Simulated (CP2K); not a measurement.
# Core excitations of 2-aminopyridine, part 3 of 3

Wanted: line positions and strengths at the C K edge of 2-aminopyridine.

CP2K 2026.2; core excitations of 2-aminopyridine by linear-response TDDFT with core-valence separation.

So far. Step 4 (GW2X correction, C K edge): Against PBEh(45%) in aug-cc-pVDZ, the leading lines move by +5.73 eV (C2, to 288.77), +5.64 eV (C3, to 287.15), +5.84 eV (C4, to 287.07), +5.69 eV (C5, to 287.46) and +5.76 eV (C6, to 287.46). Step 5 (Another basis, C K edge): Against PBEh(45%) in aug-cc-pVDZ, the leading lines move by -0.24 eV (C2, to 282.80), -0.24 eV (C3, to 281.27), -0.26 eV (C4, to 280.97), -0.26 eV (C5, to 281.51) and -0.26 eV (C6, to 281.44); the strength of C2's goes from 0.0652 to 0.0687.

**6. Full TDDFT, C K edge**

Level of this step: core excitations by linear-response TDDFT with core-valence separation, all-electron GAPW, PBEh(45%) (CP2K).

Changed: the Tamm–Dancoff approximation dropped. The orbitals of the earlier run with this functional and basis are copied in, so most of the SCF is skipped.

Contents of run.inp:

```
&GLOBAL
  PROJECT mol
  RUN_TYPE ENERGY
  PRINT_LEVEL LOW
  PREFERRED_DIAG_LIBRARY SCALAPACK
&END GLOBAL
&FORCE_EVAL
  &DFT
    BASIS_SET_FILE_NAME EMSL_BASIS_SETS
    POTENTIAL_FILE_NAME POTENTIAL
    AUTO_BASIS RI_XAS MEDIUM
    CHARGE 0
    &MGRID
      CUTOFF 300
      REL_CUTOFF 50
      NGRIDS 5
    &END MGRID
    &QS
      METHOD GAPW
    &END QS
    &POISSON
      PERIODIC NONE
      PSOLVER WAVELET
    &END POISSON
    &SCF
      SCF_GUESS RESTART
      EPS_SCF 1.0E-07
      MAX_SCF 60
    &END SCF
    &XC
      &XC_FUNCTIONAL
        &HYB_GGA_XC_PBEH
          _BETA 0.45
        &END HYB_GGA_XC_PBEH
      &END XC_FUNCTIONAL
      &HF
        FRACTION 0.45
        &MEMORY
          MAX_MEMORY 4800
        &END MEMORY
      &END HF
    &END XC
    &XAS_TDP
      &DONOR_STATES
        DEFINE_EXCITED BY_INDEX
        ATOM_LIST 2 3 4 5 6
        STATE_TYPES 1s 1s 1s 1s 1s
        N_SEARCH 7
        LOCALIZE
      &END DONOR_STATES
      TAMM_DANCOFF F
      N_EXCITED 30
      GRID C 150 200
      &KERNEL
        RI_REGION 3
        &XC_FUNCTIONAL
          &HYB_GGA_XC_PBEH
            _BETA 0.45
          &END HYB_GGA_XC_PBEH
        &END XC_FUNCTIONAL
        &EXACT_EXCHANGE
          FRACTION 0.45
        &END EXACT_EXCHANGE
      &END KERNEL
    &END XAS_TDP
    &LOCALIZE
    &END LOCALIZE
  &END DFT
  &SUBSYS
    &CELL
      ABC 14 14 14
      PERIODIC NONE
    &END CELL
    &TOPOLOGY
      &CENTER_COORDINATES
      &END CENTER_COORDINATES
    &END TOPOLOGY
    &COORD
      N     2.306245   -0.232383    0.218770
      C     0.930165   -0.154187    0.074935
      C     0.241935    1.072519    0.201561
      C    -1.142885    1.065755    0.102124
      C    -1.813863   -0.146202   -0.109435
      C    -1.042189   -1.302907   -0.219069
      N     0.299395   -1.325653   -0.139388
      H     2.702253   -1.105015   -0.118901
      H     2.844985    0.595256   -0.009659
      H     0.790370    1.998330    0.378419
      H    -1.698464    1.999788    0.192393
      H    -2.898633   -0.192561   -0.186930
      H    -1.519314   -2.272740   -0.384818
    &END COORD
    &KIND N
      BASIS_SET aug-cc-pVDZ
      POTENTIAL ALL
    &END KIND
    &KIND C
      BASIS_SET aug-cc-pVDZ
      POTENTIAL ALL
    &END KIND
    &KIND H
      BASIS_SET aug-cc-pVDZ
      POTENTIAL ALL
    &END KIND
  &END SUBSYS
&END FORCE_EVAL
```

Launch:

```sh
> OMP_NUM_THREADS=2 cp2k.psmp -i run.inp -o run.out
```

Numbers of over 12 decimals in the logs are rounded to 6 here.

The log of the run:

```text
 [... SCF ...]
 Total energy:                                              -303.361560
 [...]
  # Start of calculations for donor state of type 1s for atom   4 of kind C
    The following localized MO(s) have been associated with the donor state(s)
    based on the overlap with the components of a minimal STO basis:
                                             Spin   MO index     overlap(sum)
                                                1          5          0.97974
[...]
Mulliken population analysis retricted to the associated MO(s) yields:
                                                  Spin  MO index     charge
                                                     1         6      0.978
    Calculations done:
    First singlet XAS excitation energy (eV):                281.504965
  !===========================================================================!
  !     End of TDDFPT driven X-rays absorption spectroscopy calculations      !
  !===========================================================================!
 ENERGY| Total FORCE_EVAL ( QS ) energy [hartree]           -303.361560
```

It took 46 s on 2 threads of Arm Neoverse V2, shared host; peak memory 2.6 GiB.

Against PBEh(45%) in aug-cc-pVDZ, the leading lines move by 0.00 eV (C2, to 283.04), -0.01 eV (C3, to 281.50), 0.00 eV (C4, to 281.23), 0.00 eV (C5, to 281.77) and 0.00 eV (C6, to 281.70).

**7. A changed run, C K edge**

In this try the input is made faulty on purpose, to show what that does.

Contents of run.inp:

```
&GLOBAL
  PROJECT mol
  RUN_TYPE ENERGY
  PRINT_LEVEL LOW
  PREFERRED_DIAG_LIBRARY SCALAPACK
&END GLOBAL
&FORCE_EVAL
  &DFT
    BASIS_SET_FILE_NAME EMSL_BASIS_SETS
    POTENTIAL_FILE_NAME POTENTIAL
    AUTO_BASIS RI_XAS MEDIUM
    CHARGE 0
    &MGRID
      CUTOFF 300
      REL_CUTOFF 50
      NGRIDS 5
    &END MGRID
    &QS
      METHOD GAPW
    &END QS
    &POISSON
      PERIODIC NONE
      PSOLVER WAVELET
    &END POISSON
    &SCF
      SCF_GUESS RESTART
      EPS_SCF 1.0E-07
      MAX_SCF 60
    &END SCF
    &XC
      &XC_FUNCTIONAL
        &HYB_GGA_XC_PBEH
          _BETA 0.45
        &END HYB_GGA_XC_PBEH
      &END XC_FUNCTIONAL
      &HF
        FRACTION 0.45
        &MEMORY
          MAX_MEMORY 4800
        &END MEMORY
      &END HF
    &END XC
    &XAS_TDP
      &DONOR_STATES
        DEFINE_EXCITED BY_INDEX
        ATOM_LIST 2 3 4 5 6
        STATE_TYPES 1s 1s 1s 1s 1s
        N_SEARCH 7
        LOCALIZE
      &END DONOR_STATES
      TAMM_DANCOFF T
      N_EXCITED 30
      GRID C 10 15
      &KERNEL
        RI_REGION 3
        &XC_FUNCTIONAL
          &HYB_GGA_XC_PBEH
            _BETA 0.45
          &END HYB_GGA_XC_PBEH
        &END XC_FUNCTIONAL
        &EXACT_EXCHANGE
          FRACTION 0.45
        &END EXACT_EXCHANGE
      &END KERNEL
    &END XAS_TDP
    &LOCALIZE
    &END LOCALIZE
  &END DFT
  &SUBSYS
    &CELL
      ABC 14 14 14
      PERIODIC NONE
    &END CELL
    &TOPOLOGY
      &CENTER_COORDINATES
      &END CENTER_COORDINATES
    &END TOPOLOGY
    &COORD
      N     2.306245   -0.232383    0.218770
      C     0.930165   -0.154187    0.074935
      C     0.241935    1.072519    0.201561
      C    -1.142885    1.065755    0.102124
      C    -1.813863   -0.146202   -0.109435
      C    -1.042189   -1.302907   -0.219069
      N     0.299395   -1.325653   -0.139388
      H     2.702253   -1.105015   -0.118901
      H     2.844985    0.595256   -0.009659
      H     0.790370    1.998330    0.378419
      H    -1.698464    1.999788    0.192393
      H    -2.898633   -0.192561   -0.186930
      H    -1.519314   -2.272740   -0.384818
    &END COORD
    &KIND N
      BASIS_SET aug-cc-pVDZ
      POTENTIAL ALL
    &END KIND
    &KIND C
      BASIS_SET aug-cc-pVDZ
      POTENTIAL ALL
    &END KIND
    &KIND H
      BASIS_SET aug-cc-pVDZ
      POTENTIAL ALL
    &END KIND
  &END SUBSYS
&END FORCE_EVAL
```

The log of the run:

```text
 [... SCF ...]
 Total energy:                                              -303.361560
 [...]
  # Start of calculations for donor state of type 1s for atom   4 of kind C
    The following localized MO(s) have been associated with the donor state(s)
    based on the overlap with the components of a minimal STO basis:
                                             Spin   MO index     overlap(sum)
                                                1          5          0.97974
[...]
Mulliken population analysis retricted to the associated MO(s) yields:
                                                  Spin  MO index     charge
                                                     1         6      0.978
    Calculations done:
    First singlet XAS excitation energy (eV):                281.520970
  !===========================================================================!
  !     End of TDDFPT driven X-rays absorption spectroscopy calculations      !
  !===========================================================================!
 ENERGY| Total FORCE_EVAL ( QS ) energy [hartree]           -303.361560
```

The job ended after 28 s (2 threads; peak memory 2.5 GiB).

The input has a fault: the atomic grid of the kernel is far too coarse. Against PBEh(45%) in aug-cc-pVDZ, the leading lines move by +0.02 eV (C2, to 283.06), +0.01 eV (C3, to 281.52), +0.01 eV (C4, to 281.24), +0.02 eV (C5, to 281.79) and +0.01 eV (C6, to 281.71).

```tsv
atom	energy (eV)	states	strength, one atom
C2 (bonded to C and 2 N)	283.06	1	0.0650
	287.02	1	0.0022
	287.80	1	0.0019
	288.11	1	0.0015
C3 (bonded to 2 C and H)	281.52	1	0.0420
	283.28	1	0.0027
	284.05	1	0.0109
	285.24	1	0.0039
C4 (bonded to 2 C and H)	281.24	1	0.0555
	284.50	1	0.0112
	286.21	1	0.0017
	286.31	1	0.0020
C5 (bonded to 2 C and H)	281.79	1	0.0484
	284.00	1	0.0099
	284.91	1	0.0017
	285.52	1	0.0017
C6 (bonded to C, N and H)	281.71	1	0.0567
	285.16	1	0.0107
	285.90	1	0.0020
	286.80	1	0.0033
```

**8. The C K edge level by level**

```tsv
level	exact exchange (%)	C2 (eV)	C3 (eV)	C4 (eV)	C5 (eV)	C6 (eV)
PBEh(45%)	45	283.04	281.51	281.23	281.77	281.70
PBEh(45%) + GW2X	45	288.77	287.15	287.07	287.46	287.46
```

Leading lines.

**9. Summary of results**

```
C 1s ionisation energy, PBEh(45%) + GW2X  : C2 293.76, C3 291.73, C4 292.36, C5 291.58 and C6 292.66 eV
C K edge, leading lines, PBEh(45%) + GW2X : C2 288.77 eV, C3 287.15 eV, C4 287.07 eV, C5 287.46 eV and C6 287.46 eV
```

At PBEh(45%) + GW2X the leading lines run from C4 (bonded to 2 C and H) to C2 (bonded to C and 2 N) over 1.70 eV. Not shown: PBE at the C K edge, which gave a spurious low root or one that runs against the share of exact exchange. Lines are vertical, at one geometry, with no vibrational structure. GW2X ionisation energies and lines can be off by 1 to 2 eV either way, and a good line position may hide errors that cancel. These values hold no scalar relativity, about 0.1 eV for C 1s. Rydberg lines, and the discretised continuum above threshold, depend on the basis and the box.

[Banner, clock and machine lines of the logs are left out without a mark of their own.]

[Logs are printed without paths, hosts, clocks, repeated set-up lines and the standing remarks that a program may print on its own settings, such as how far it seeks lower states.]

[Hosts, paths, dates, database ids (printed as entryN), source tags and the programs' standing remarks are cut or masked in the printed files.]
